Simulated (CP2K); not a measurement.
Two runs for the C K edge of isocyanoethylene. Run A: CP2K XAS_TDP, all-electron GAPW, PBEh(45%), aug-cc-pVDZ, TDA, no relativity. Run B differs in one setting.

First lines with a strength over 0.0015. A:

| atom | energy (eV) | states | strength, one atom |
| --- | --- | --- | --- |
| C1 (bonded to N) | 281.29 | 1 | 0.0651 |
|  | 281.73 | 1 | 0.0709 |
|  | 286.37 | 1 | 0.0030 |
|  | 286.67 | 1 | 0.0020 |
|  | 287.31 | 1 | 0.0071 |
| C3 (bonded to C, N and H) | 282.20 | 1 | 0.0483 |
|  | 285.61 | 1 | 0.0095 |
|  | 286.68 | 1 | 0.0016 |
|  | 286.90 | 1 | 0.0122 |
|  | 287.05 | 1 | 0.0066 |
| C4 (bonded to C and 2 H) | 280.68 | 1 | 0.0510 |
|  | 284.56 | 1 | 0.0067 |
|  | 285.05 | 1 | 0.0168 |
|  | 285.78 | 1 | 0.0073 |
|  | 286.17 | 1 | 0.0069 |

B:

| atom | energy (eV) | states | strength, one atom |
| --- | --- | --- | --- |
| C1 (bonded to N) | 288.50 | 1 | 0.0635 |
|  | 288.94 | 1 | 0.0692 |
|  | 293.57 | 1 | 0.0029 |
|  | 293.87 | 1 | 0.0020 |
|  | 294.52 | 1 | 0.0070 |
| C3 (bonded to C, N and H) | 288.24 | 1 | 0.0473 |
|  | 291.66 | 1 | 0.0093 |
|  | 292.73 | 1 | 0.0015 |
|  | 292.95 | 1 | 0.0120 |
|  | 293.10 | 1 | 0.0064 |
| C4 (bonded to C and 2 H) | 286.73 | 1 | 0.0499 |
|  | 290.61 | 1 | 0.0066 |
|  | 291.11 | 1 | 0.0164 |
|  | 291.83 | 1 | 0.0072 |
|  | 292.22 | 1 | 0.0068 |

Question: Which was it: GW2X switched on, the functional, scalar relativity switched on, the basis?

GW2X switched on. GW2X shifts an atom's lines together and keeps their spacings. Against PBEh(45%) in aug-cc-pVDZ, the leading lines move by +7.21 eV (C1, to 288.50), +6.04 eV (C3, to 288.24) and +6.05 eV (C4, to 286.73).

What the underlying runs cost (CP2K, core-level spectrum, PBEh(45%), all-electron, C3H3N, 7 atoms, basis aug-cc-pVDZ): 2 runs, 20 to 52 s each, on 2 threads of Arm Neoverse V2, shared host.

[Hosts, paths, dates, database ids (printed as entryN), source tags and the programs' standing remarks are cut or masked in the printed files.]
